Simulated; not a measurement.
## Band extrema and thermoelectric coefficients of AlBAs2 (invented, CuAu-ordered zincblende type): cost of one run

DFT LDA, scalar-relativistic, plane waves, PAW. The cell holds 4 atoms.

input.yaml

```yaml
crystal:
  lattice:
    - [3.6172077657, 0.0, 0.0]
    - [0.0, 3.6172077657, 0.0]
    - [0.0, 0.0, 5.372716136]
  atoms:
    - { symbol: B, position: [0.0, 0.0, 0.0] }
    - { symbol: Al, position: [0.5, 0.5, 0.5] }
    - { symbol: As, position: [0.0, 0.5, 0.2110015428] }
    - { symbol: As, position: [0.5, 0.0, 0.7889984572] }
kpoints:
  mp_grid: { grid: [10, 10, 8] }
hamiltonian:
  xc: lda
scf:
  occupations: { method: gaussian, width: 0.02 }
output:
  forces: true
  stress: true
  eigenvalues: true
relax:
  adjacent_minimum: "off"
  f_tol: 0.005
  max_steps: 80
  cell: { stress_tol: 0.05 }
```

The run is started by

```console
$ dft run input.yaml --threads 4 --pin off --max-ram 9216MiB --backend cpu --events-out ev --progress --plain --runs-dir out
```

The cutoff in use is 420 eV. For reference, a run of the same kind (4 atoms, 30 k-points, 22 bands and 1,385 plane waves; 29 SCF cycles) took 12 s and 0.41 GiB on the same hardware.

Q: Estimate wall time and peak memory on 4 threads of Arm Neoverse N1, shared host.

A cutoff of 420 eV is a sphere of radius 10.5 Å⁻¹, so a cell of 70 Å³ holds about V·G³/6π² = 1,374 plane waves. At two electrons a band, the 36 electrons need 18 bands, and 4 more are carried. Symmetry cuts the 10×10×8 mesh from 800 to 105 points. The run has 105 k-points, 22 bands and 1,377 plane waves. Taking the work of a cycle as k-points × spins × bands × plane waves, that is 3.5 times the reference, or 41 s at the reference's 29 cycles. The run needed 26 SCF cycles over 5 ionic steps, which makes it about 37 s. One copy of the wavefunctions takes 0.047 GiB at 16 bytes a coefficient, against 0.014 GiB in the reference; grids, projectors and work arrays come on top. Measured: about 37 s, with a peak of 0.5 GiB. The estimate holds within 25 %.

[Launcher and loader lines and one remark on files are left out of these logs.]

[Logs are printed without paths, hosts, clocks, repeated set-up lines and the standing remarks that a program may print on its own settings, such as how far it seeks lower states.]

[Hosts, paths, dates, database ids (printed as entryN), source tags and the programs' standing remarks are cut or masked in the printed files.]
